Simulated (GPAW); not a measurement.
# Calculated records

## Screening of a field by 2H-ScCl2 monolayer

The cell holds 3 atoms: 2 Cl and 1 Sc. Cell: a = 3.515 Å, b = 3.515 Å, c = 21.212 Å, α = 90.0°, β = 90.0°, γ = 120.0°. Vacuum lies along c.

```yaml
method: GPAW, PAW setups; slab in vacuum (and 2 further levels or steps)
program: GPAW 26.7.0
settings_of_one_run: mode pw, cutoff 400 eV, PBE, k mesh (9, 9), fermi-dirac smearing, smearing width 0.05 eV, nbands 160, dipole on, probe 6.8 Å, vac 9 Å
cost: 9 runs, 8.5 min in all on 1 thread of Intel Xeon Platinum 8559C (Emerald Rapids), shared host (the runs of this entry)
notes: The cell holds an odd number of electrons, so without spin polarisation it must come out metallic and without a moment, whatever its true state. The layer’s cell and atoms come from the relaxation; spin-orbit coupling and temperature are left out.
work_function_upper_and_lower_face: 4.230 and 4.235 eV
dipole_along_the_normal: 3.5e-4 e Å
induced_dipole_per_field: 0.262 e Å per V/Å
out_of_plane_polarisability_per_area_alpha_eps_0_a: 4.44 Å
```

The field induces 0.262 e Å per V/Å, a polarisable thickness α/(ε0 A) of 4.44 Å beside 3.21 Å between the outermost nuclei. A perfect conductor would give the distance between its two image planes; a dielectric of thickness t gives t(1 - 1/ε). The induced dipole is linear in the field over this range.

[Logs are printed without paths, hosts, clocks, repeated set-up lines and the standing remarks that a program may print on its own settings, such as how far it seeks lower states.]

[Hosts, paths, dates, database ids (printed as entryN), source tags and the programs' standing remarks are cut or masked in the printed files.]
